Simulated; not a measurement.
**MgO(001) slab, 2 layers: phonon inputs changed**

Which inputs matter for the phonons of MgO(001) slab, 2 layers, and which break the run?

Method: DFT PBEsol, scalar-relativistic, plane waves, PAW.

**1. The starting structure**

The cell holds 4 atoms: 2 Mg and 2 O. Its edges and angles: a = 2.877 Å, b = 2.877 Å, c = 28.010 Å, α = 90.0°, β = 90.0°, γ = 90.0°. Vacuum lies along c.

Structure file:

```cif
data_structure
_symmetry_space_group_name_H-M 'P 1'
_symmetry_Int_Tables_number 1
_cell_length_a 2.8768
_cell_length_b 2.8768
_cell_length_c 28.0100
_cell_angle_alpha 90.000
_cell_angle_beta 90.000
_cell_angle_gamma 90.000
_cell_volume 231.81
loop_
_atom_site_label
_atom_site_type_symbol
_atom_site_fract_x
_atom_site_fract_y
_atom_site_fract_z
_atom_site_occupancy
Mg1 Mg 0.00000 0.00000 0.23207 1
Mg2 Mg 0.50000 0.50000 0.30720 1
O3 O 0.50000 0.50000 0.23023 1
O4 O 0.00000 0.00000 0.30905 1
```

**2. Linear response at the zone centre**

The cell comes from relaxations at this level that are not shown. The zone centre comes first: it holds the modes that light can see, as far as symmetry allows. The response to a homogeneous field gives the Born charges and the dielectric tensor.

input.yaml

```yaml
crystal:
  lattice:
    - [2.0341826175, 2.0341826175, 0.0]
    - [-2.0341826175, 2.0341826175, 0.0]
    - [0.0, 0.0, 28.01000518]
  atoms:
    - { symbol: Mg, position: [0.0, 0.0, 0.232073051] }
    - { symbol: Mg, position: [0.5, 0.5, 0.307198538] }
    - { symbol: O, position: [0.5, 0.5, 0.2302256323] }
    - { symbol: O, position: [0.0, 0.0, 0.3090459566] }
  periodic: [true, true, false]
kpoints:
  mp_grid: { grid: [8, 8, 1] }
hamiltonian:
  xc: pbesol
scf:
  occupations: { method: fixed }
output:
  eigenvalues: true
phonons:
  method: dfpt
  dielectric: true
```

Run with:

```sh
> dft run input.yaml --threads 8 --pin off --max-ram 14336MiB --backend cpu --events-out ev --progress --plain --runs-dir out
```

Numbers of over 12 decimals in the logs are rounded to 6 here.

Output:

```text
Warning: phonons.dielectric: true without phonons.rigid_motions: the static dielectric tensor ε⁰ will be withheld (ε∞, Z* and the rows of modes are given); for a crystal or a slab, whose only rigid motions are the translations, set phonons.rigid_motions: translations
Warning: crystal.symmetry: narrowed to the stabiliser of the run's FFT grids — unitary ops 16 → 8. A phonons.method: dfpt run fills in the rows of the dynamical matrix that it does not solve by its symmetry operations, which is exact only for operations that map its FFT grids onto themselves: filled in by any other, the frequencies could depend on the order in which like atoms are typed, or, by more than the grids' own error, on where the crystal sits among the grids' points. Excluded: 8 operations. The run can therefore solve more perturbations, solve them on more k-points, or both, and cost more. [rest of the remark cut]
Engine: dft, aarch64-unknown-linux-gnu
Pseudopotentials: kind: paw
Pseudopotential: Mg, paw, valence charge 10, recommended cutoff 420 eV (normal), Mg.paw
Pseudopotential: O, paw, valence charge 6, recommended cutoff 420 eV (normal), O.paw
Functional definition: PBEsol
  exchange = pbesol_x
  correlation = pbesol_c
Crystal: 4 atoms, lattice volume = 231.805 Å³
Basis set: ecut = 420 eV, 4521 PW (Γ), exchange–correlation on 40×40×384 points (8 copies of the dense FFT grid, shifted against one another)
Bands: 20, of which v1, the nominal top of the filled ones, is band 16 counted from 1 (15 counted from 0)
Symmetry: 16 space group operations
k-points: 21 of 64 (irreducible under 2 space group operations, time reversal used)
Non-local potential: Mg, projectors of the file, l = 0: 3, l = 1: 2, l = 2: 1
Non-local potential: O, projectors of the file, l = 0: 2, l = 1: 2, l = 2: 1
PAW form: soft (Blöchl's): semilocal exchange-correlation on the pseudo side does not see the compensation charge
PAW frozen core: Mg, regenerated for the run's functional, and the local potential with it (the file was generated under x = pbe(κ = 0.804, μ = 0.219515), c = pbe(β = 0.066725))
PAW frozen core: O, regenerated for the run's functional, and the local potential with it (the file was generated under x = pbe(κ = 0.804, μ = 0.219515), c = pbe(β = 0.066725))
PAW one-centre angular grid: Mg, 110 points (default); XC on 64 Gauss nodes
PAW one-centre angular grid: O, 110 points (default); XC on 64 Gauss nodes
Initial density: superposition of atomic densities (neutral atoms: chi_scale 0, normalization atom), corrected by the library's trained network
Initial wavefunctions: pseudopotential atomic-orbital guess
Functional: x = pbesol(κ = 0.804, μ = 0.123457), c = pbesol(β = 0.046)
SCF iter   1: F=—  HF=-4950.771058 eV  |F-HF|=—  |Δ(HF+E_count)|=         —  Δρ=5.87e-3  dr2=6.40e-2  ethr=1.77e-3  ⟨swp⟩=6.8  Hψ=2045  notcnv=0  defer=42
preconditioner: auto → none  [insulator: Δε(μ)=3.476 eV  Ē_g=12.283 eV  n_scr=16 (ndim 8)  ℏωp=9.8 eV  f_vac=0.791  ε∞_Penn≈1.6]
SCF iter   2: F=—  HF=-4950.759650 eV  |F-HF|=—  |Δ(HF+E_count)|=   1.14e-2  Δρ=3.12e-3  dr2=1.68e-2  ethr=2.00e-4  ⟨swp⟩=3.3  Hψ=953  notcnv=0  defer=42
SCF iter   3: F=—  HF=-4950.755089 eV  |F-HF|=—  |Δ(HF+E_count)|=   4.56e-3  Δρ=4.73e-4  dr2=2.26e-4  ethr=5.26e-5  ⟨swp⟩=2.2  Hψ=648  notcnv=0  defer=42
SCF iter   4: F=—  HF=-4950.755455 eV  |F-HF|=—  |Δ(HF+E_count)|=   3.66e-4  Δρ=1.38e-4  dr2=1.65e-5  ethr=7.05e-7  ⟨swp⟩=4.0  Hψ=1002  notcnv=0  defer=42
SCF iter   5: F=—  HF=-4950.755527 eV  |F-HF|=—  |Δ(HF+E_count)|=   7.25e-5  Δρ=3.67e-5  dr2=1.54e-6  ethr=5.17e-8  ⟨swp⟩=3.0  Hψ=768  notcnv=0  defer=42
SCF iter   6: F=—  HF=-4950.755549 eV  |F-HF|=—  |Δ(HF+E_count)|=   2.15e-5  Δρ=6.55e-6  dr2=7.32e-8  ethr=4.81e-9  ⟨swp⟩=3.1  Hψ=861  notcnv=0  defer=42
SCF iter   7: F=—  HF=-4950.755549 eV  |F-HF|=—  |Δ(HF+E_count)|=   2.45e-7  Δρ=1.11e-6  dr2=2.03e-9  ethr=2.29e-10  ⟨swp⟩=4.0  Hψ=941  notcnv=0  defer=42
SCF iter   8: F=-4950.755549 eV  HF=-4950.755549 eV  |F-HF|=2.48e-10  |Δ(HF+E_count)|=   1.10e-8  Δρ=1.09e-7  dr2=2.61e-11  ethr=1.00e-12  ⟨swp⟩=21.4  Hψ=4612  notcnv=0
SCF 1 converged in 8 iterations: F = -4950.755549 eV  dr2 = 2.61e-11
  greatest PAW one-centre occupation: 1.000 electrons in one spin orbital (limit 2), on the Mg atom at site 1 (counted from 0), in its partial waves of l = 0
DFPT response loops at Γ: preconditioner auto → none (the input reference at scf.mixing.eps_inf says where Resta's filter doesn't serve); β = 0.50; Broyden in place of MSR1
── the response to a field inside a basis, on 8×8×1 k-points: an SCF that follows is theirs, and a resumed run solves both again ──
Bands: 17, of which v1, the nominal top of the filled ones, is band 16 counted from 1 (15 counted from 0)
k-points: 10 of 64 (irreducible under 8 space group operations)
Initial density: handed on by an earlier stage of this run
Initial wavefunctions: pseudopotential atomic-orbital guess (no wavefunctions were taken with the density)
Eigensolver: Dense (10 Hₖ)
SCF iter   1: F=—  HF=-4950.754815 eV  |F-HF|=—  |Δ(HF+E_count)|=         —  Δρ=1.89e-4  dr2=1.84e-5  ethr=1.00e-1
preconditioner: auto → none  [insulator: Δε(μ)=3.959 eV  Ē_g=11.538 eV  n_scr=16 (ndim 8)  ℏωp=9.8 eV  f_vac=0.790  ε∞_Penn≈1.7]
SCF iter   2: F=—  HF=-4950.754815 eV  |F-HF|=—  |Δ(HF+E_count)|=   7.01e-7  Δρ=7.66e-5  dr2=6.69e-6  ethr=5.74e-8
SCF iter   3: F=—  HF=-4950.754815 eV  |F-HF|=—  |Δ(HF+E_count)|=   2.04e-7  Δρ=4.54e-5  dr2=1.40e-6  ethr=2.09e-8
SCF iter   4: F=-4950.754815 eV  HF=-4950.754815 eV  |F-HF|=5.24e-9  |Δ(HF+E_count)|=   7.59e-9  Δρ=3.68e-6  dr2=1.49e-8  ethr=4.39e-9
SCF 1 converged in 4 iterations: F = -4950.754815 eV  dr2 = 1.49e-8
DFPT response loops at Γ: mixed as the last ones told, above
SCF converged after 8 iterations
Free energy (F): -4950.755549 eV
Harris-Foulkes:  -4950.755549 eV  (|F-HF|=2.48e-10)
Internal energy: -4950.755549 eV  (E = F + TS)
E sigma→0 (E₀):  -4950.755549 eV
Fermi energy:    -5.275032 eV
--- Per-component energies (eV) ---
  E_band       = -1004.088437
  E_kinetic    = 508.206340
  E_local      = -67080.796215  (includes V_loc(G=0)·N_el)
  E_nonlocal   = 287.714433
  E_hartree    = 32834.697798
  E_xc         = -206.763585
  E_vxc        = -266.304210  (∫ρ·V_xc dr)
  E_paw        = -866.029998  (= ΣΔE_a)
  E_vpaw       = -122.309885  (= ΣTr[D̂ρ^β])
  E_aug_tail   = 0.004971  (compensation charges beyond the density's cutoff)
  E_ewald      = 29572.022406
  E_core_change = 0.188300  (= ΣΔE_core)
  E_smearing   = -0.000000  (= −TS)
  E_closure    = -0.000000  (closes the sum)
  Σ components = -4950.755549   (vs F -4950.755549, Δ=0.00e0)
--- Band table (eV; the first three rows and the last of 21) ---
  k-point 0: bands = [... 12 lower, -5.8558, -5.8558, -5.2750, -5.2750, -1.6668 (-1.6669°), -0.7955 (-0.7961°), 0.2385, 0.4432]
  k-point 1: bands = [... 12 lower, -5.9036, -5.8299, -5.8181, -5.2919, -1.2180 (-1.2181°), -0.5898 (-0.5902°), 0.5519, 0.7099]
  k-point 2: bands = [... 12 lower, -6.8468, -5.7573, -5.7421, -5.3427, -0.2281 (-0.2281°), -0.0092 (-0.0093°), 1.4417, 1.5039]
  k-point 20: bands = [... 12 lower, -7.3496, -7.3496, -5.8672, -5.8672, 4.0659, 4.0659, 4.7451, 4.7451]
  ° read free of the cell's end (the report's vacuum.weakly_bound_levels)
--- Phonons (Γ-DFPT): 8 representative perturbations + reference, on 21 of 64 k-points (Σ response iterations 34) ---
  ASR residual: 3.097e-4 → 0.000e0 eV/Å²; symmetrization residual: 4.858e-6 eV/Å²
  The last average, over the group as it would stand without the narrowing to the FFT grids, took up to 3.698e-5 eV/Å² of the zone centre's force constants
  ASR residual per site (eV/Å²): 1.34e-4 3.10e-4 1.08e-4 1.04e-4
  Γ frequencies (cm⁻¹): 0.00 0.00 0.00 215.46 215.46 288.38 471.53 489.23 489.23 505.28 505.28 550.69
  ε∞ (high-frequency dielectric tensor):
        1.412084    -0.000000     0.000000
       -0.000000     1.412084    -0.000000
        0.000000    -0.000000     1.140586
  α∞ (the layer's polarisability for a field applied outside it; Å, Gaussian; ε∞ is over the cell's 28.010 Å):
        0.918520    -0.000000     0.000000
       -0.000000     0.918520    -0.000000
        0.000000    -0.000000     0.313360
  ε⁰ (static dielectric tensor): not given — the deck does not say what the cell's rigid motions are, and on a molecule in a box or a wire the rigid rotations would enter the sum over the modes at Γ. For a crystal or a slab, whose only rigid motions are the translations, set phonons.rigid_motions: translations.
  Born effective charges Z* (e; rows j = field, columns β = displacement):
    site 0:
         1.99524   -0.00000   -0.00000
        -0.00000    1.99524    0.00000
        -0.00000    0.00000    0.51128
    site 1:
         1.99524   -0.00000    0.00000
        -0.00000    1.99524   -0.00000
         0.00000    0.00000    0.51128
    site 2:
        -1.99524    0.00000   -0.00000
         0.00000   -1.99524    0.00000
        -0.00000    0.00000   -0.51128
    site 3:
        -1.99524    0.00000    0.00000
         0.00000   -1.99524   -0.00000
         0.00000   -0.00000   -0.51128
  Z* charge neutrality: 3.675e-3 e pre-enforcement
  solved inside a basis spanned on kpoints, on 8×8×1 k-points, its susceptibility summed on 12×12×1: ε∞ is read to err by 2.1e-3, Z* by 1.6e-2 e (field_mesh: kpoints solves on kpoints); Z* is corrected for what the basis lacks
  optical modes at Γ without the LO–TO term, one row a degenerate level:
      ω (cm⁻¹)  modes    IR ((D/Å)²/amu)
        215.46      2             0.0000
        288.38      1             0.0000
        471.53      1             0.0000
        489.23      2            38.0777
        505.28      2             0.0000
        550.69      1             1.2502
```

Elapsed: 17 s, on 8 threads of Arm Neoverse V2, shared host; peak memory 0.88 GiB.

This step gave:

```yaml
gap_on_the_k_mesh: 3.608 eV
sum_rule_residual_before_enforcement: 3.10e-4 eV/Å²
miss_of_the_charge_sum_rule: 0.003675 e
estimated_error_of_the_dielectric_tensor: 0.002119
estimated_error_of_the_born_charges: 0.01600 e
point_group: 4/mmm
area_per_atom: 2.069 Å²
highest_optical_mode_at_the_zone_centre_no_lo_to_term: 550.7 cm⁻¹
lowest_optical_zone_centre_mode: 215.5 cm⁻¹
largest_born_charge_third_of_the_trace: 1.501 e
```

Without the LO-TO term. Patterns of degenerate modes are one choice out of their space. The modes at Γ (shares of kinetic energy by element, %):

```csv
mode,frequency (cm⁻¹),symmetry,Mg %,O %
1,0.0,acoustic,60,40
2,0.0,acoustic,60,40
3,0.0,acoustic,60,40
4,215.5,Eg,66,34
5,215.5,Eg,66,34
6,288.4,A1g,72,28
7,471.5,A1g,28,72
8,489.2,Eu,40,60
9,489.2,Eu,40,60
10,505.3,Eg,34,66
11,505.3,Eg,34,66
12,550.7,A2u,40,60
```

Displacements in mode 5 (215.5 cm⁻¹), the largest set to 1:
```
Mg1  1.00  0.00  0.00
Mg2 -1.00  0.00  0.00
O3   0.88  0.00  0.00
O4  -0.88  0.00  0.00
```

Displacements in mode 9 (489.2 cm⁻¹), the largest set to 1:
```
Mg1 -0.66  0.00  0.00
Mg2 -0.66  0.00  0.00
O3   1.00  0.00  0.00
O4   1.00  0.00  0.00
```

Before it was imposed, the acoustic sum rule was missed by 3.1e-4 eV/Å² and the charge sum rule by 0.0037 e. Small misses are needed for a sound result but don't prove that mesh and cutoff are converged. The lowest optical mode is real, 215 cm⁻¹.

**3. Phonons on a q mesh**

Stability and thermal properties need the whole zone. Linear response on a 4×4×1 q mesh gives force constants as far as a supercell of that size would, and the tensors from the zone-centre run are typed in so that the long-range dipole term is interpolated apart.

input.yaml, the sections that differ from step 2:

```yaml
phonons:
  method: dfpt
  qmesh: [4, 4, 1]
  temperatures: { t_max: 1000, t_step: 50 }
  qpath:
    path: [[0.0, 0.0, 0.0], [0.0, 0.5, 0.0], [0.5, 0.5, 0.0], [0.0, 0.0, 0.0]]
    npoints: 10
  isolated: true
  non_analytic_term:
    high_frequency_dielectric_tensor: [[1.4121, 0.0, 0.0], [0.0, 1.4121, 0.0], [0.0, 0.0, 1.1406]]
    born_effective_charges:
      - { species: Mg, tensor: [[1.9952, 0.0, 0.0], [0.0, 1.9952, 0.0], [0.0, 0.0, 0.5113]] }
      - { species: Mg, tensor: [[1.9952, 0.0, 0.0], [0.0, 1.9952, 0.0], [0.0, 0.0, 0.5113]] }
      - { species: O, tensor: [[-1.9952, 0.0, 0.0], [0.0, -1.9952, 0.0], [0.0, 0.0, -0.5113]] }
      - { species: O, tensor: [[-1.9952, 0.0, 0.0], [0.0, -1.9952, 0.0], [0.0, 0.0, -0.5113]] }
    source: "zone-centre run at this cell"
# crystal, kpoints, hamiltonian, scf, output: as in step 2
```

Output:

```text
Warning: phonons: the dynamical matrix that this run interpolates holds no multipole term above the dipole-dipole one, and a site of this crystal is no centre of inversion, so its interpolated transverse optical and acoustic branches and sound speeds can stay off near Gamma, and the density of states and the thermodynamics with them. What a run solves at a wave vector of phonons.qpoints, Gamma apart, where the deck admits one, is free of this, and under fd what a larger phonons.supercell samples
[...]
Crystal: 4 atoms, lattice volume = 231.805 Å³
Basis set: ecut = 420 eV, 4521 PW (Γ), exchange–correlation on 40×40×384 points (8 copies of the dense FFT grid, shifted against one another)
Bands: 20, of which v1, the nominal top of the filled ones, is band 16 counted from 1 (15 counted from 0)
Symmetry: 16 space group operations
k-points: 15 of 64 (irreducible under 8 space group operations)
[...]
SCF iter   1: F=—  HF=-4950.771014 eV  |F-HF|=—  |Δ(HF+E_count)|=         —  Δρ=5.85e-3  dr2=6.35e-2  ethr=1.77e-3  ⟨swp⟩=6.9  Hψ=1463  notcnv=0  defer=30
[...]
SCF iter   9: F=-4950.755549 eV  HF=-4950.755549 eV  |F-HF|=2.09e-11  |Δ(HF+E_count)|=  5.82e-11  Δρ=3.65e-8  dr2=1.80e-12  ethr=1.00e-12  ⟨swp⟩=21.8  Hψ=2818  notcnv=0
SCF 1 converged in 9 iterations: F = -4950.755549 eV  dr2 = 1.80e-12
[...]
NSCF: frozen V_eff on 15 k-points
[...]
DFPT response loops at q = (0, 0, 0) (fractional): preconditioner auto → none (the input reference at scf.mixing.eps_inf says where Resta's filter doesn't serve); β = 0.50; Broyden in place of MSR1
[...]
SCF converged after 9 iterations
Free energy (F): -4950.755549 eV
[...]
Internal energy: -4950.755549 eV  (E = F + TS)
E sigma→0 (E₀):  -4950.755549 eV
Fermi energy:    -5.275048 eV
[...]
--- Band table (eV; the first three rows and the last of 15) ---
  k-point 0: bands = [... 12 lower, -5.8559, -5.8559, -5.2750, -5.2750, -1.6669 (-1.6669°), -0.7956 (-0.7962°), 0.2382, 0.4428]
  k-point 1: bands = [... 12 lower, -5.9036, -5.8299, -5.8181, -5.2919, -1.2181 (-1.2181°), -0.5898 (-0.5902°), 0.5516, 0.7096]
  k-point 2: bands = [... 12 lower, -6.8468, -5.7573, -5.7421, -5.3427, -0.2281 (-0.2282°), -0.0092 (-0.0093°), 1.4414, 1.5036]
  k-point 14: bands = [... 12 lower, -7.3496, -7.3496, -5.8672, -5.8672, 4.0659, 4.0659, 4.7451, 4.7451]
  ° read free of the cell's end (the report's vacuum.weakly_bound_levels)
--- Phonons (Γ-DFPT): 8 representative perturbations + reference (Σ response iterations 29) ---
  ASR residual: 4.504e-4 → 0.000e0 eV/Å²; symmetrization residual: 5.971e-6 eV/Å²
[...]
ASR residual per site (eV/Å²): 2.48e-4 4.50e-4 1.29e-4 4.81e-5
[...]
--- Phonons (arbitrary-q DFPT): 6 irreducible q on the 4×4×1 mesh ---
  q = [0.0000, 0.0000, 0.0000] (star 1, of the zone-centre solve; hermiticity 1.10e-6, symmetrization 1.84e-13, taken by the last average 3.54e-6): -0.00 -0.00 0.00 215.46 215.46 288.38 471.53 489.23 489.23 505.28 505.28 550.69
  q = [0.0000, 0.2500, 0.0000] (star 4, 8 solved perturbations in 416 linear systems a pass and spin channel, the states on 64 of 64 k-point pairs; hermiticity 6.50e-7, symmetrization 4.00e-11, taken by the last average 2.69e-6): 115.41 173.79 254.11 259.18 328.81 338.13 411.66 412.41 456.81 465.22 596.34 678.02
[...]
q = [0.2500, 0.2500, 0.0000] (star 4, 12 solved perturbations on 36 of 64 k-point pairs; hermiticity 8.70e-7, symmetrization 8.51e-11, taken by the last average 2.23e-6): 150.39 258.34 261.12 295.62 349.21 368.48 387.80 412.21 524.73 538.44 547.72 611.93
[...]
sum rule: each row above includes the acoustic sum rule's correction from the zone centre's row sums; it moved no ω² by more than (2.24 cm⁻¹)²
  mesh force constants: q→R imaginary residual 1.75e-18; ASR residual 4.504e-4 → 0.000e0 eV/Å²; symmetrization residual 1.243e-14 eV/Å²
  interpolated dispersion: 31 rows × 12 modes
  density of states and harmonic sums: on the 24×24×1 q-mesh, interpolated from the force constants of a 4×4×1 supercell (with the dipole–dipole term of supplied tensors)
  largest difference from the sums on the solved wave vectors: F 4.12e-2 eV, S 5.70e-5 and C_V 1.56e-5 eV/K
  zero-point energy: 0.288246 eV/cell   skipped modes (ω ≤ 0): 3   left out of the sums: 4.34e-4 of the cell's modes: C_V's classical limit lies that fraction below 3 k_B per atom; for a crystal, a wire or a layer, F and S can be off by more, and a phonons.interpolated_qmesh denser along its periods is the remedy for the sampling
```

Run time: 85 s. Hardware: 8 threads; peak memory 1.2 GiB; 11 min of CPU time.

Numbers from this step:

| Item | Value |
| --- | --- |
| sum-rule residual before enforcement | 4.50e-4 eV/Å² |
| lowest frequency on the path | 0 cm⁻¹ |
| highest frequency on the path or at a solved wavevector | 681.3 cm⁻¹ |
| mean frequency | 387 cm⁻¹ |
| lowest mode on the q mesh (acoustic modes at Γ apart) | 115.4 cm⁻¹ |
| zero-point energy per atom | 72.06 meV |
| heat capacity at 300 K | 18.59 J/(mol atoms K) |
| vibrational entropy at 300 K | 15.26 J/(mol atoms K) |

Frequencies (cm⁻¹) solved at each irreducible wavevector; negative means imaginary. Frequencies by wavevector, by row:

```csv
q in reciprocal lattice units,star,mode 1,mode 2,mode 3,mode 4,mode 10,mode 11,mode 12
0 0 0,1,0,0,0,215.5,505.3,505.3,550.7
0 0.25 0,4,115.4,173.8,254.1,259.2,465.2,596.3,678
0 -0.5 0,2,254.2,254.2,298.8,298.8,514,599.6,599.6
0.25 0.25 0,4,150.4,258.3,261.1,295.6,538.4,547.7,611.9
0.25 -0.5 0,4,238.7,238.7,277.5,277.5,506.8,580.9,580.9
-0.5 -0.5 0,1,228,228,271.8,271.8,558.6,586.6,586.6
```

Symmetry leaves 6 wavevectors to solve. The lowest mode among them, the acoustic zeros apart, lies at q = (0, 0.25, 0) and is real, 115 cm⁻¹.

(Continued in part 2 of 2.)

[Logs are printed without paths, hosts, clocks, repeated set-up lines and the standing remarks that a program may print on its own settings, such as how far it seeks lower states.]

[Hosts, paths, dates, database ids (printed as entryN), source tags and the programs' standing remarks are cut or masked in the printed files.]
